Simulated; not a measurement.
# Lattice dynamics of GaP (model cell, started as rocksalt type), part 2 of 2

How does GaP (model cell, started as rocksalt type) vibrate, and is this structure a minimum?

DFT PBEsol, scalar-relativistic, plane waves, PAW.

So far. Step 3 (Tight relaxation): The forces vanish by symmetry and the pressure is -0.002 GPa, within the tolerances set. The cell now holds 16.48 Å³/atom. Step 4 (Modes at Γ): Before it was imposed, the acoustic sum rule was missed by 4.9e-5 eV/Å². Small misses are needed for a sound result but don't prove that mesh and cutoff are converged. The lowest optical mode is real, 170 cm⁻¹. The relaxed cell has a = 5.090 Å (conventional setting).

The structure was built from a prototype and need not be the compound's stable phase.

## Step 5: Phonons on a q mesh

Stability and thermal properties need the whole zone. Linear response on a 4×4×4 q mesh gives force constants as far as a supercell of that size would.

File input.yaml:

```yaml
crystal:
  lattice:
    - [0.0, 2.544912232, 2.544912232]
    - [2.544912232, 0.0, 2.544912232]
    - [2.544912232, 2.544912232, 0.0]
  atoms:
    - { symbol: Ga, position: [0.0, 0.0, 0.0] }
    - { symbol: P, position: [0.5, 0.5, 0.5] }
kpoints:
  mp_grid: { grid: [12, 12, 12] }
hamiltonian:
  xc: pbesol
scf:
  occupations: { method: methfessel_paxton, width: 0.15 }
output:
  eigenvalues: true
phonons:
  method: dfpt
  qmesh: [4, 4, 4]
  temperatures: { t_max: 1000, t_step: 50 }
  qpath:
    path:
      - [[0.0, 0.0, 0.0], [0.5, 0.0, 0.5], [0.625, 0.25, 0.625]]
      - [[0.375, 0.375, 0.75], [0.0, 0.0, 0.0], [0.5, 0.5, 0.5], [0.5, 0.25, 0.75], [0.5, 0.0, 0.5]]
    npoints: 10
```

Command:

```sh
> dft run input.yaml --threads 4 --pin off --max-ram 7168MiB --backend cpu --events-out ev --progress --plain --runs-dir out
```

Numbers of over 12 decimals in the logs are rounded to 6 here.

The log of the run:

```text
[...]
Crystal: 2 atoms, lattice volume = 32.965 Å³
Basis set: ecut = 420 eV, 645 PW (Γ), exchange–correlation on 50×50×50 points (8 copies of the dense FFT grid, shifted against one another)
Bands: 13, of which v1, the nominal top of the filled ones, is band 9 counted from 1 (8 counted from 0)
Symmetry: 48 space group operations
k-points: 72 of 1728
[...]
SCF iter   1: F=—  HF=-4483.376002 eV  |F-HF|=—  |Δ(HF+E_count)|=         —  Δρ=6.82e-3  dr2=1.85e-2  ethr=1.77e-3  ⟨swp⟩=5.4  Hψ=5688  notcnv=0
[...]
SCF iter   9: F=-4483.369160 eV  HF=-4483.369160 eV  |F-HF|=0.00e0  |Δ(HF+E_count)|=  1.89e-10  S|Δr|=    0.00e0  Δρ=1.36e-7  dr2=3.15e-12  ethr=1.00e-12  ⟨swp⟩=7.0  Hψ=6228  notcnv=0
SCF 1 converged in 9 iterations: F = -4483.369160 eV  dr2 = 3.15e-12
[...]
SCF iter   5: F=-4483.369160 eV  HF=-4483.369160 eV  |F-HF|=3.64e-12  |Δ(HF+E_count)|=  9.09e-13  S|Δr|=    0.00e0  Δρ=1.51e-7  dr2=2.85e-12  ethr=1.00e-12  ⟨swp⟩=4.5  Hψ=3289  notcnv=0
SCF 2 converged in 5 iterations: F = -4483.369160 eV  dr2 = 2.85e-12
phonons: the bands overlap, so this run is a metal and interpolates without the dipole-dipole term. If the crystal is really an insulator or semiconductor, its LO-TO splitting is missing
NSCF: frozen V_eff on 72 k-points
[...]
DFPT response loops at q = (0, 0, 0) (fractional): preconditioner auto → Kerker (q_TF=auto, 2.467 Å⁻¹) (partly filled bands, converged f_vac=0.000); β = 1.00, the filter's whole step (`scf.mixing.beta` (0.50) is not read by the response loops under this deck's `scf.mixing.preconditioner`; to damp them name `kerker` or `kerker_dos`, under which they read `scf.mixing.beta`, and type it under 1.00, their step now; both keys bind the ground state too); Broyden in place of MSR1
[...]
SCF converged after 9 iterations
[...]
Free energy (F): -4483.369160 eV
[...]
Internal energy: -4483.368406 eV  (E = F + TS)
E sigma→0 (E₀):  -4483.368972 eV
Entropy (-TS):   -0.000754 eV (-0.377 meV/atom)
Fermi energy:    9.719396 eV
[...]
--- Band table (eV; the first three rows and the last of 72) ---
  k-point 0: bands = [... 5 lower, -3.7837, 9.7648, 9.7648, 9.7648, 11.5913, 16.7525, 16.7525, 16.7525]
  k-point 1: bands = [... 5 lower, -3.6753, 8.7279, 9.7525, 9.7525, 12.3575, 16.4517, 16.7876, 16.7876]
  k-point 2: bands = [... 5 lower, -3.3515, 7.0406, 9.7339, 9.7339, 13.1168, 15.7806, 15.7806, 16.1197]
  k-point 71: bands = [... 5 lower, 0.5995, 3.9034, 4.8852, 4.8852, 12.4768, 14.4153, 17.2041, 17.2041]
--- Phonons (Γ-DFPT): 2 representative perturbations + reference (Σ response iterations 6) ---
  ASR residual: 4.827e-5 → 0.000e0 eV/Å²; symmetrization residual: 8.566e-7 eV/Å²
  ASR residual per site (eV/Å²): 3.26e-5 4.83e-5
  Γ frequencies (cm⁻¹): 0.00 0.00 0.00 170.39 170.39 170.39
--- Phonons (arbitrary-q DFPT): 8 irreducible q on the 4×4×4 mesh ---
  q = [0.0000, 0.0000, 0.0000] (star 1, of the zone-centre solve; hermiticity 7.48e-7, symmetrization 3.20e-12): -0.00 -0.00 0.00 170.39 170.39 170.39
  q = [0.0000, 0.0000, 0.2500] (star 8, 2 solved perturbations on 936 of 1728 k-point pairs; hermiticity 8.21e-7, symmetrization 1.86e-12): 35.30 35.30 102.13 102.13 123.29 223.08
[...]
q = [0.0000, 0.2500, 0.2500] (star 6, 4 solved perturbations in 1608 linear systems a pass and spin channel, the states on 510 of 1728 k-point pairs; hermiticity 1.52e-6, symmetrization 2.87e-13): 40.46 40.46 128.01 143.36 178.74 178.74
[...]
sum rule: each row above includes the acoustic sum rule's correction from the zone centre's row sums; it moved no ω² by more than (0.65 cm⁻¹)²
  mesh force constants: q→R imaginary residual 5.92e-18; ASR residual 4.827e-5 → 0.000e0 eV/Å²; symmetrization residual 2.665e-15 eV/Å²
  interpolated dispersion: 62 rows × 6 modes
  density of states and harmonic sums: on the 24×24×24 q-mesh, interpolated from the force constants of a 4×4×4 supercell (no non-analytic term)
  largest difference from the sums on the solved wave vectors: F 3.31e-2 eV, S 4.01e-5 and C_V 1.18e-5 eV/K
  zero-point energy: 0.054789 eV/cell   skipped modes (ω ≤ 0): 60, of them read as no rigid motion or as one in doubt: 57 (1.276e-1 modes/cell left out, lowest -83.35 cm⁻¹)   left out of the sums: 2.13e-2 of the cell's modes: C_V's classical limit lies that fraction below 3 k_B per atom; for a crystal, a wire or a layer, F and S can be off by more, and a phonons.interpolated_qmesh denser along its periods is the remedy for the sampling
```

Wall time 2.6 min (4 threads of Arm Neoverse V2, shared host); peak memory 1.9 GiB; 9.9 min of CPU time.

This step gave:

| Item | Value |
| --- | --- |
| sum-rule residual before enforcement | 4.83e-5 eV/Å² |
| lowest frequency on the path | -80.64 cm⁻¹ |
| highest frequency on the path or at a solved wavevector | 278.2 cm⁻¹ |
| lowest mode on the q mesh (acoustic modes at Γ apart) | 35.3 cm⁻¹ |

Frequencies (cm⁻¹) solved at each irreducible wavevector; negative means imaginary. Frequencies by wavevector, by row:

```tsv
q in reciprocal lattice units	star	mode 1	mode 2	mode 3	mode 4	mode 5	mode 6
0 0 0	1	0	0	0	170.4	170.4	170.4
0 0 0.25	8	35.3	35.3	102.1	102.1	123.3	223.1
0 0 -0.5	4	103.4	103.4	121.4	121.4	171.2	264.4
0 0.25 0.25	6	40.5	40.5	128	143.4	178.7	178.7
0 0.25 -0.5	24	87.5	113.3	133.6	169	215.3	262.1
0 0.25 -0.25	12	51	85.4	130.1	152.3	228.8	230.3
0 -0.5 -0.5	3	46.2	46.2	102	212.9	212.9	271
0.25 -0.5 -0.25	6	93.5	93.5	142.1	209.6	247.4	247.4
```

Interpolated from a 4×4×4 q mesh. The phonon branches at the labelled points (cm⁻¹):

```tsv
point	branch 1	branch 2	branch 3	branch 4	branch 5	branch 6
Γ	0	0	0	170	170	170
halfway	40	40	128	143	179	179
X	46	46	102	213	213	271
halfway	64	81	104	202	222	275
U	91	104	122	176	240	278
jump to K	91	104	122	176	240	278
halfway	-78	70	112	139	192	202
Γ	0	0	0	170	170	170
halfway	35	35	102	102	123	223
L	103	103	121	121	171	264
halfway	103	116	150	154	214	266
W	94	94	142	210	247	247
halfway	66	104	107	212	215	274
X	46	46	102	213	213	271
```

The phonon branches as a text plot (rows in cm⁻¹):

```
    271 |           ********                     *******    *****
    256 |                   *                 ***       ** *
    241 |         **     ******              *          ****
    226 |              **                   *          *    **
    211 |        ******        *           *          *  ********
    196 |       **     **       *         *          *
    181 |      **        **      ****    *              *
    166 |******            *      *******      ******  *
    151 |  *                ****         *    *     ****
    136 |   ******         * ** *   *     *  *     ***  *****
    121 |      *  **     **    * *          *  ********      *
    106 |           ********    ****       ****  ********   *****
     91 |    **          ** ***   **            *        ***  *
     76 |              **      **         *    *            **
     61 |   *         **     **  *  *    *    *               **
     46 |  *****  *****           **         *                 **
     32 | **    **                  **  *  **
     17 | *                          *   **
      2 |*                            ***
    -13 |                            *
    -28 |                           *
    -43 |                      *
    -58 |                         **
    -73 |                       **
         Γ           X  U|K            Γ         L        W     X
```

Tetrahedra on a 24×24×24 mesh, mean over bins of 5 cm-1. Interpolated from a 4×4×4 q mesh. Table of phonon density of states by wavenumber; read off at these points:

wavenumber (cm⁻¹), phonon density of states (1/cm⁻¹/cell) and a bar:
```
      -82     0.0001 
      -68     0.0014 #
      -48     0.0018 #
      -32     0.0020 #
      -12     0.0016 #
        2     0.0015 #
       22     0.0019 #
       38     0.0036 ##
       52     0.0139 ########
       72     0.0196 ############
       88     0.0274 ################
      102     0.0499 ##############################
      108     0.0427 ##########################
      112     0.0484 #############################
      122     0.0256 ###############
      142     0.0386 #######################
      152     0.0438 ##########################
      158     0.0250 ###############
      172     0.0189 ###########
      192     0.0183 ###########
      208     0.0203 ############
      228     0.0185 ###########
      242     0.0201 ############
      262     0.0323 ###################
      278     0.0027 ##
```

Phonopy on the run's constants, 19x19x19 mesh, Gaussian sigma 2.8 cm-1. Interpolated from a 4×4×4 q mesh. The partial phonon density of states by wavenumber; read off at these points; values in 1/cm⁻¹/cell:

```tsv
wavenumber (cm⁻¹)	Ga	P
-90.0	0	1.3e-5
-80.0	0	5.8e-4
-70.0	3.0e-5	0.00188
-60.0	4.0e-5	0.00154
-50.0	1.1e-4	0.00246
-40.0	3.1e-4	0.00184
-30.0	3.0e-4	0.00156
-20.0	6.4e-4	0.00135
-10.0	4.1e-5	2.3e-4
0.0	6.0e-5	2.4e-4
10.0	5.0e-4	0.00124
20.0	6.0e-4	0.002
30.0	8.2e-4	0.00195
40.0	0.00346	0.00196
50.0	0.00850	0.00465
60.0	0.00965	0.00570
70.0	0.0136	0.00715
80.0	0.0164	0.00759
90.0	0.0218	0.00986
100.0	0.0366	0.0142
110.0	0.0389	0.00798
112.5	0.0410	0.0078
120.0	0.0255	0.00443
130.0	0.0261	0.00907
140.0	0.0282	0.00731
141.8	0.0292	0.00816
150.0	0.0262	0.00855
151.5	0.0283	0.00887
160.0	0.0123	0.0108
170.0	0.00795	0.0138
180.0	0.00345	0.0128
190.0	0.00286	0.0130
200.0	0.00311	0.0171
210.0	0.00308	0.0177
220.0	0.00225	0.0174
230.0	0.00168	0.0179
240.0	0.00133	0.0187
250.0	9.3e-4	0.0146
260.0	0.00152	0.0245
263.9	0.00183	0.0305
270.0	0.00137	0.0175
280.0	1.4e-4	0.00150
290.0	0	0
```

Second derivatives of the energy by pair, one row for each kind of neighbour of each atom listed. Each entry sums the pair over the periodic images of the supercell that the q mesh stands for, and in a polar crystal it holds the long-range dipole part too. Force constants by pair, by row:

```tsv
atom	neighbour	distance (Å)	third of the trace (eV/Å²)	along the pair's line (eV/Å²)
Ga1	itself	0	4.1	–
Ga1	P	2.545	-0.2911	-1.219
Ga1	Ga	3.599	-0.1246	-0.4402
Ga1	P	4.408	0.0356	0.1261
Ga1	Ga	5.09	-0.1486	-0.4662
Ga1	P	5.691	-0.0149	0.0237
Ga1	Ga	6.234	0.0031	-0.0096
Ga1	Ga	7.198	0.0024	-0.0727
P2	itself	0	4.117	–
P2	Ga	2.545	-0.2911	-1.219
P2	P	3.599	-0.3397	-1.106
P2	Ga	4.408	0.0356	0.1261
P2	P	5.09	0.0765	0.351
P2	Ga	5.691	-0.0149	0.0237
P2	P	6.234	0.0627	0.0771
P2	P	7.198	-0.0093	-0.2765
```

Symmetry leaves 8 wavevectors to solve. The lowest mode among them, the acoustic zeros apart, lies at q = (0, 0, 0.25) and is real, 35.3 cm⁻¹. Between them the interpolated path dips to 81i cm⁻¹.

## Step 6: Isotope substitution

An isotope changes the mass and not the force constants, so no new electronic calculation is needed; the shifts show which modes move this element.

The same force constants with the mass of Ga changed from 69.723 to 70.925 u (phonopy, no LO-TO term). Both lists are sorted by frequency; levels can cross, so a row need not hold one and the same mode. Modes under 3 cm⁻¹ are left out. Isotope shifts, by row:

```tsv
q	rank	natural mass (cm⁻¹)	changed mass (cm⁻¹)
0 0 0	4	170.4	169.9
0 0 0	5	170.4	169.9
0 0 0	6	170.4	169.9
0 0 0.25	1	35.3	35.27
0 0 0.25	2	35.3	35.27
0 0 0.25	3	102.1	101.3
0 0 0.25	4	102.1	101.3
0 0 0.25	5	123.3	122.3
0 0 0.25	6	223.1	223
0 0 -0.5	1	103.4	103.4
0 0 -0.5	2	103.4	103.4
0 0 -0.5	3	121.4	120.4
0 0 -0.5	4	121.4	120.4
0 0 -0.5	5	171.2	169.7
0 0 -0.5	6	264.4	264.4
0 0.25 0.25	1	40.46	40.21
0 0.25 0.25	2	40.46	40.21
0 0.25 0.25	3	128	128
0 0.25 0.25	4	143.4	142.2
0 0.25 0.25	5	178.7	178.3
0 0.25 0.25	6	178.7	178.3
```

A mode of this element alone would shift by -0.85 %. The highest zone-centre frequency without the field goes from 170.4 to 169.9 cm⁻¹ (-0.3 %). The product of the frequency ratios over all optical modes at Γ is 0.992; the product rule, (m/m′)^(3k/2) (M′/M)^(3/2) with k = 1 such atoms and M the mass of the cell, gives 0.992.

## Step 7: Outcome

| Item | Value |
| --- | --- |
| space group after relaxation (within 0.01 Å) | Fm-3m |
| volume per atom | 16.5 Å³ |
| electronic character | no gap on this mesh |
| highest optical mode at the zone centre (no LO-TO term) | 170 cm⁻¹ |
| lowest optical zone-centre mode | 170 cm⁻¹ |
| lowest mode on the q mesh (acoustic modes at Γ apart) | 35.3 cm⁻¹ |
| highest frequency on the path or at a solved wavevector | 278 cm⁻¹ |
| imaginary modes on the 4×4×4 q mesh | none |

What this shows: No mode is imaginary at the 8 irreducible wavevectors solved, but between them the interpolated path dips to 80.6i cm⁻¹, so stability is not settled. The optical modes at Γ form one degenerate level at 170 cm⁻¹. The highest mode in this list at Γ, 170.4 cm⁻¹, has its largest share on P (69 % of the kinetic energy). The interpolated path dips to 81i cm⁻¹ between the solved wavevectors, which may come from the interpolation; a denser q mesh would tell. With no gap, or one that is small against the smearing, the frequencies hang on the k mesh and the smearing, most of all near Kohn anomalies. The starting cell was built on a prototype and not taken from a measurement, so the phase need not exist. These are harmonic frequencies at zero temperature: anharmonic shifts, linewidths and thermal expansion are left out.

[Logs are printed without paths, hosts, clocks, repeated set-up lines and the standing remarks that a program may print on its own settings, such as how far it seeks lower states.]

[Hosts, paths, dates, database ids (printed as entryN), source tags and the programs' standing remarks are cut or masked in the printed files.]
